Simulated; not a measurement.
Records of electronic-structure calculations.

```xyz
4
Lattice="4.504 0.000 0.000 0.000 4.267 0.000 0.000 0.000 35.664" Properties=species:S:1:pos:R:3 subject="The puckered SnSe monolayer under a gate" method="plane-wave DFT, PBE-D3(BJ), built-in PAW (and 1 further level or step)" program="unnamed code" settings_of_one_run="cutoff 420 eV, 32×34×1 k-mesh, Fermi-Dirac occupations, smearing width 0.02585 eV, 1 layers, stack puckered SnSe monolayer, gates one, above, added electrons 0, PAW set soft 2, distance from the layer to a gate 4 Å" cost="11 runs, 53 min in all on 4 threads of Arm Neoverse V1, shared host (the runs of this entry)" notes="Spin-orbit coupling is left out, which matters for the bands of elements this heavy." gap_with_uncharged_gates="1.14 eV" gate_voltage_at_11x1e13_holes_per_cm2="-6.63 V" fermi_level_shift_at_11x1e13_holes_per_cm2="-0.95 eV" gate_voltage_at_6x1e13_electrons_per_cm2="+3.77 V" fermi_level_shift_at_6x1e13_electrons_per_cm2="+0.81 eV" total_capacitance_near_9x1e13_holes_per_cm2="2.98 µF/cm²" mean_quantum_capacitance_near_9x1e13_holes_per_cm2="110 µF/cm²"
Sn    0.172    0.000   16.400
Se    2.079    2.134   16.561
Se    4.331    0.000   19.104
Sn    2.424    2.134   19.264
```

[Logs are printed without paths, hosts, clocks, repeated set-up lines and the standing remarks that a program may print on its own settings, such as how far it seeks lower states.]

[Hosts, paths, dates, database ids (printed as entryN), source tags and the programs' standing remarks are cut or masked in the printed files.]

[Maps of the electrostatic potential energy from the program leave out the sawtooth potential of an applied field or a dipole correction, so their vacuum need not be flat; planar profiles and work functions include it.]
